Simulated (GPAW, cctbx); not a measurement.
# CsPbF3: the scripts behind a bonding study

Short scripts, each with its output. The structure was built from the perovskite structure type, with a starting volume within about 10 % of a database entry's, and then relaxed; it need not be the stable form.

## 1. Relax the structure

```text
cell
1.0
     4.894302433    0.000000000    0.000000000
     0.000000000    4.894302433    0.000000000
     0.000000000    0.000000000    4.894302433
Cs Pb F
1 1 3
Direct
0.000000000 0.000000000 0.000000000
0.500000000 0.500000000 0.500000000
0.000000000 0.500000000 0.500000000
0.500000000 0.000000000 0.500000000
0.500000000 0.500000000 0.000000000
```

```python
from ase.constraints import FixSymmetry
from ase.filters import FrechetCellFilter
from ase.io import read, write
from ase.optimize import BFGS
from ase.parallel import parprint
from gpaw import GPAW, PW, FermiDirac

atoms = read("start.vasp")
atoms.set_constraint(FixSymmetry(atoms))
atoms.calc = GPAW(mode=PW(900), xc="PBE", kpts={"size": (3, 3, 3), "gamma": True},
                 occupations=FermiDirac(0.05), maxiter=120, symmetry={"tolerance": 1e-5}, txt="relax.txt")
BFGS(FrechetCellFilter(atoms), maxstep=0.15).run(fmax=0.03, steps=40)
parprint("cell  %.4f %.4f %.4f  %.2f %.2f %.2f" % tuple(atoms.cell.cellpar()))
parprint("volume %.3f A^3, largest force %.3f eV/A, largest stress %.2f GPa" % (atoms.get_volume(), abs(atoms.get_forces()).max(), 160.218 * abs(atoms.get_stress()).max()))
atoms.set_constraint()
write("relaxed.vasp", atoms, direct=True)
```

```console
$ OMP_NUM_THREADS=1 mpirun -n 4 gpaw python run.py > gpaw.log
```

```text
      Step        Energy          fmax
BFGS:    0      -22.701890        0.111894
BFGS:    1      -22.702414        0.106464
BFGS:    2      -22.695877        0.004205
cell  4.8622 4.8622 4.8622  90.00 90.00 90.00
volume 114.945 A^3, largest force 0.000 eV/A, largest stress 0.03 GPa
```

Time: 19 s on 4 cores of Intel(R) Xeon(R) Platinum 8488C (Sapphire Rapids) (shared host), peak memory 1.1 GiB.

## 2. Build the all-electron density and subtract free atoms

```text
cell
1.0
     4.862168010    0.000000000    0.000000000
     0.000000000    4.862168010    0.000000000
     0.000000000    0.000000000    4.862168010
Pb Cs F
1 1 3
Direct
0.500000000 0.500000000 0.500000000
0.000000000 0.000000000 0.000000000
0.000000000 0.500000000 0.500000000
0.500000000 0.000000000 0.500000000
0.500000000 0.500000000 0.000000000
```

```python
import numpy as np
from ase.io import read
from ase.units import Bohr
from gpaw import GPAW, PW, FermiDirac
from gpaw.calculator import GPAW as OldGPAW
from gpaw.mpi import serial_comm, world
from scipy.special import erfc
from scipy.spatial import cKDTree

atoms = read("cell.vasp")
atoms.calc = GPAW(mode=PW(550), xc="PBE", kpts={"size": (4, 4, 4), "gamma": True},
                 occupations=FermiDirac(0.05), maxiter=120, symmetry={"tolerance": 1e-5}, txt="scf.txt")
atoms.get_potential_energy()
rho = atoms.calc.get_all_electron_density(gridrefinement=2)
moments = atoms.get_magnetic_moments() if atoms.calc.get_number_of_spins() == 2 else np.zeros(len(atoms))
total = atoms.get_magnetic_moment() if moments.any() else 0.0
if world.rank == 0:
    free = OldGPAW(mode=PW(550), xc="PBE", txt=None, communicator=serial_comm)
    neutral = atoms.copy()
    neutral.set_initial_magnetic_moments(None)
    free.initialize(neutral)
    free.set_positions(neutral)
    drho = rho - free.get_all_electron_density(gridrefinement=2)
    # GPAW starts from confined atoms: exchange their smooth part for that of the datasets' free atoms
    h = np.stack(np.meshgrid(*[np.fft.fftfreq(n, 1 / n) for n in drho.shape], indexing="ij"), -1)
    gabs = np.linalg.norm(h @ atoms.cell.reciprocal(), axis=-1)
    tails = np.fft.fftn(free.get_pseudo_density(gridrefinement=2))
    g, form, v0 = np.linspace(0, gabs.max(), 1500), {}, 0
    for e in set(atoms.symbols):
        idx = atoms.symbols.search(e)
        d = free.setups[idx[0]].data
        r, w = d.rgd.r_g * Bohr, d.rgd.r_g**2 * d.rgd.dr_g
        j0 = np.sinc(2 * g[:, None] * r)
        smooth = sum(f * p**2 for f, p in zip(d.f_j, d.phit_jg)) + np.sqrt(4 * np.pi) * d.nct_g
        full = sum(f * p**2 for f, p in zip(d.f_j, d.phi_jg)) + np.sqrt(4 * np.pi) * d.nc_g
        phase = sum(np.exp(-2j * np.pi * h @ s) for s in atoms.get_scaled_positions()[idx])
        tails -= np.interp(gabs, g, j0 @ (smooth * w)) * phase * drho.size / atoms.get_volume()
        form[e] = j0 @ (full * w)
        v0 += 2 * np.pi / 3 * 14.3996 * (full * w * r**2).sum() * len(idx)  # V A^3
    tails *= 0.5 * erfc((gabs - 1.8) / 0.25)  # the tails differ at long wavelengths alone
    drho += np.fft.ifftn(tails).real  # crystal minus superposed spherical free atoms
    np.save("drho.npy", drho)
    dv = atoms.get_volume() / drho.size
    print("grid", drho.shape, " electrons %.3f" % (rho.sum() * dv), " moved by bonding %.3f e" % (abs(drho).sum() * dv / 2))
    pts = np.indices(drho.shape).reshape(3, -1).T / drho.shape @ atoms.cell
    shifts = (np.indices((3, 3, 3)).reshape(3, -1).T - 1) @ atoms.cell
    images = (atoms.positions[None] + shifts[:, None]).reshape(-1, 3)
    dist, idx = cKDTree(images).query(pts, k=4)
    out = drho.ravel()[dist[:, 0] > 0.5]
    print("deformation density beyond 0.5 A of the nuclei: max %.3f, min %.3f e/A^3" % (out.max(), out.min()))
    tie = dist < dist[:, :1] + 1e-4
    q = -np.bincount((idx % len(atoms))[tie], (drho.ravel()[:, None] / tie.sum(1, keepdims=True) * tie)[tie], len(atoms)) * dv
    print("atom        x       y       z   Voronoi charge  moment")
    for a, s, c, m in zip(atoms, atoms.get_scaled_positions(), q, moments):
        print("%-2s%-3d %7.4f %7.4f %7.4f %10.3f %10.2f" % (a.symbol, a.index + 1, *s, c, m))
    np.savez("free.npz", g=g, **form)
    print("mean inner potential of superposed free atoms %.3f V" % (v0 / atoms.get_volume()))
    print("total magnetic moment %.3f muB" % total)
```

```console
$ OMP_NUM_THREADS=1 mpirun -n 4 gpaw python run.py > gpaw.log
```

```text
grid (54, 54, 54)  electrons 164.000  moved by bonding 1.178 e
deformation density beyond 0.5 A of the nuclei: max 0.143, min -0.043 e/A^3
atom        x       y       z   Voronoi charge  moment
Pb1    0.5000  0.5000  0.5000      0.375       0.00
Cs2    0.0000  0.0000  0.0000      0.201       0.00
F 3    0.0000  0.5000  0.5000     -0.192       0.00
F 4    0.5000  0.0000  0.5000     -0.192       0.00
F 5    0.5000  0.5000  0.0000     -0.192       0.00
mean inner potential of superposed free atoms 14.340 V
total magnetic moment 0.000 muB
```

Time: 8.1 s.

## 3. Fourier-transform the difference

```python
from cctbx import adptbx, crystal, miller, xray
from cctbx.eltbx import tiny_pse
import numpy as np

cs = crystal.symmetry(unit_cell=(4.8622, 4.8622, 4.8622, 90, 90, 90), space_group_symbol='Hall: -P 4 2 3')  # Pm-3m
atoms = [  # label, site, U (iso, or U11 U22 U33 U12 U13 U23 in A^2), occupancy
    ("Pb1", (0.5, 0.5, 0.5), 0.0000, 1),
    ("Cs1", (0, 0, 0), 0.0000, 1),
    ("F1", (0, 0.5, 0.5), 0.0000, 1),
]
xs = xray.structure(crystal_symmetry=cs)
for label, site, u, occ in atoms:
    u = adptbx.u_cif_as_u_star(cs.unit_cell(), u) if isinstance(u, tuple) else u
    xs.add_scatterer(xray.scatterer(label, site=site, u=u, occupancy=occ))
xs.scattering_type_registry(table="wk1995")
drho = np.load("drho.npy")
T = np.array([[1, 0, 0], [0, 1, 0], [0, 0, 1]])  # conventional axes in terms of the primitive ones
dF = np.fft.ifftn(drho) * 114.94495  # electrons a conventional cell, indexed by primitive hkl
ms = miller.build_set(cs, anomalous_flag=False, d_min=0.9).sort("resolution")
iam = ms.structure_factors_from_scatterers(xs, algorithm="direct").f_calc()
p1 = xs.expand_to_p1()
z = np.array([tiny_pse.table(sc.scattering_type).atomic_number() for sc in p1.scatterers()])
x = np.array(p1.sites_frac())
free = np.load("free.npz")
print("static structure factors of the conventional cell: F in electrons, V (Mott-Bethe) in volts")
print("   h  k  l      d  |F| table  |F| free   |F| DFT   change   |V| free  |V| DFT  change %")
for h, d, table in list(zip(ms.indices(), ms.d_spacings().data(), iam.data()))[:16]:
    df = dF[tuple(np.rint(np.linalg.solve(T, h)).astype(int))]
    phase = np.exp(2j * np.pi * x @ h)
    f = sum(np.interp(1 / d, free["g"], free[sc.scattering_type]) * p for sc, p in zip(p1.scatterers(), phase))
    fz = (z * phase).sum()
    c = 14.3996 * d * d / (np.pi * cs.unit_cell().volume())
    v0, v1 = abs(fz - f) * c, abs(fz - f - df) * c
    print("%4d%3d%3d %7.4f %9.3f %9.3f %9.3f %8.3f %9.3f %8.3f %8s" % (h + (d, abs(table), abs(f), abs(f + df), abs(f + df) - abs(f), v0, v1, "%.1f" % (100 * (v1 / v0 - 1)) if v0 > 0.02 else "-")))
```

```console
$ python run.py
```

```text
static structure factors of the conventional cell: F in electrons, V (Mott-Bethe) in volts
   h  k  l      d  |F| table  |F| free   |F| DFT   change   |V| free  |V| DFT  change %
   0  1  0  4.8622    35.245    35.092    35.225    0.133     0.856    0.731    -14.7
   0  1  1  3.4381   113.990   113.991   113.652   -0.339     6.603    6.763      2.4
   1  1  1  2.8072     4.693     4.780     3.996   -0.784     1.502    1.256    -16.4
   0  2  0  2.4311   132.415   132.277   133.020    0.744     7.476    7.301     -2.3
   0  2  1  2.1744    31.364    31.269    31.535    0.266     0.892    0.842     -5.6
   1  2  1  1.9850   100.146   100.205   100.189   -0.016     4.367    4.369      0.1
   0  2  2  1.7190   116.349   116.286   116.490    0.204     5.622    5.598     -0.4
   1  2  2  1.6207    28.552    28.498    28.583    0.085     0.786    0.777     -1.1
   0  3  0  1.6207    28.552    28.498    28.612    0.114     0.786    0.774     -1.5
   0  3  1  1.5376    91.812    91.833    91.847    0.014     3.409    3.408     -0.0
   1  3  1  1.4660     9.481     9.503     9.504    0.001     0.814    0.814      0.0
   2  2  2  1.4036   105.691   105.643   105.657    0.014     4.584    4.583     -0.0
   0  3  2  1.3485    26.312    26.294    26.313    0.019     0.704    0.702     -0.2
   1  3  2  1.2995    85.777    85.747    85.742   -0.004     2.845    2.845      0.0
   0  4  0  1.2155    97.812    97.778    97.751   -0.027     3.902    3.903      0.0
   2  3  2  1.1793    24.568    24.563    24.542   -0.020     0.634    0.635      0.2
```

Time: 0.24 s on 1 core of Intel(R) Xeon(R) Platinum 8488C (Sapphire Rapids) (shared host), peak memory 0.08 GiB.

[Outputs are excerpts: Python notices, other lines and further rows are left out; steps that failed or that the build refused (PBEsol, TPSS) are not shown.]

[Logs are printed without paths, hosts, clocks, repeated set-up lines and the standing remarks that a program may print on its own settings, such as how far it seeks lower states.]
